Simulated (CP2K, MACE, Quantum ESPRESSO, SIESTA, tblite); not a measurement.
# Counterpoise by hand: WSe2 on Al2O3(0001) (107 atoms), CP2K double zeta, PBE+D3(BJ)

The cell holds 107 atoms (32 Al, 48 O, 9 W and 18 Se). Recipe: 1 layer(s) of WSe2 at its own lattice constant on a slab of Al2O3(0001) strained in the plane by up to 3.5 % to a common cell of 86 Å^2; gaps of 2.95 Å as starting values, 15 Å of vacuum, lowest layers held; not relaxed, displaced by a Gaussian of 0.01 Å. Lattice constants are starting values near those of PBE.

Calculated with CP2K 2026.2: PBE+D3(BJ); DZVP-MOLOPT-SR, GTH-PBE potentials, 600 Ry; k-points Γ. All runs use one cell and frozen positions; the face is 85.91 Å².

```
                                              run  free energy (eV)
                                       whole cell        -44225.352
                                 lower part alone        -22866.198
                                 upper part alone        -21356.017
lower part, with the upper part's basis functions        -22866.267
upper part, with the lower part's basis functions        -21356.076
```

Task: Find the interaction energy per area with and without counterpoise, and the basis set superposition error of each part.

Worked:

Uncorrected: -44225.352 − (-22866.198) − (-21356.017) = -3.137 eV, or -36.5 meV/Å².

The added functions change the lower part by -22866.267 − (-22866.198) = -0.069 eV and the upper part by -21356.076 − (-21356.017) = -0.059 eV, both downwards, as a larger basis should.

Counterpoise: -44225.352 − (-22866.267) − (-21356.076) = -3.009 eV, or -35.0 meV/Å².

A plane-wave run of the same three cells (Quantum ESPRESSO, PBE+D3(BJ); plane waves, SSSP efficiency, 60/480 Ry; k-points Γ), whose basis doesn't follow the atoms, gives -3.149 eV, or -36.7 meV/Å². The uncorrected value lies 0.1 meV/Å² from it and the corrected one 1.6, on the same side.

Limits: the two programs also differ in potentials, and the geometry isn't a DFT minimum.

Measured cost of this study's runs, whether or not they are used above (PBE+D3(BJ), k-mesh 1×1×1), on shared hosts:

| program | run | formula | atoms | basis | hardware | runs | wall time |
| --- | --- | --- | --- | --- | --- | --- | --- |
| Quantum ESPRESSO's pw.x | SCF | Al32W9Se18O48 | 107 | – | 1 thread of Arm Neoverse V2 | 1 | 81 min |
| Quantum ESPRESSO's pw.x | SCF | Al2O3 | 80 | – | 1 thread of Arm Neoverse V2 | 1 | 36 min |
| Quantum ESPRESSO's pw.x | SCF | WSe2 | 27 | – | 1 thread of Arm Neoverse V2 | 1 | 18 min |

[Logs are printed without paths, hosts, clocks, repeated set-up lines and the standing remarks that a program may print on its own settings, such as how far it seeks lower states.]

[Hosts, paths, dates, database ids (printed as entryN), source tags and the programs' standing remarks are cut or masked in the printed files.]

[This study's Quantum ESPRESSO runs used version 7.5.]
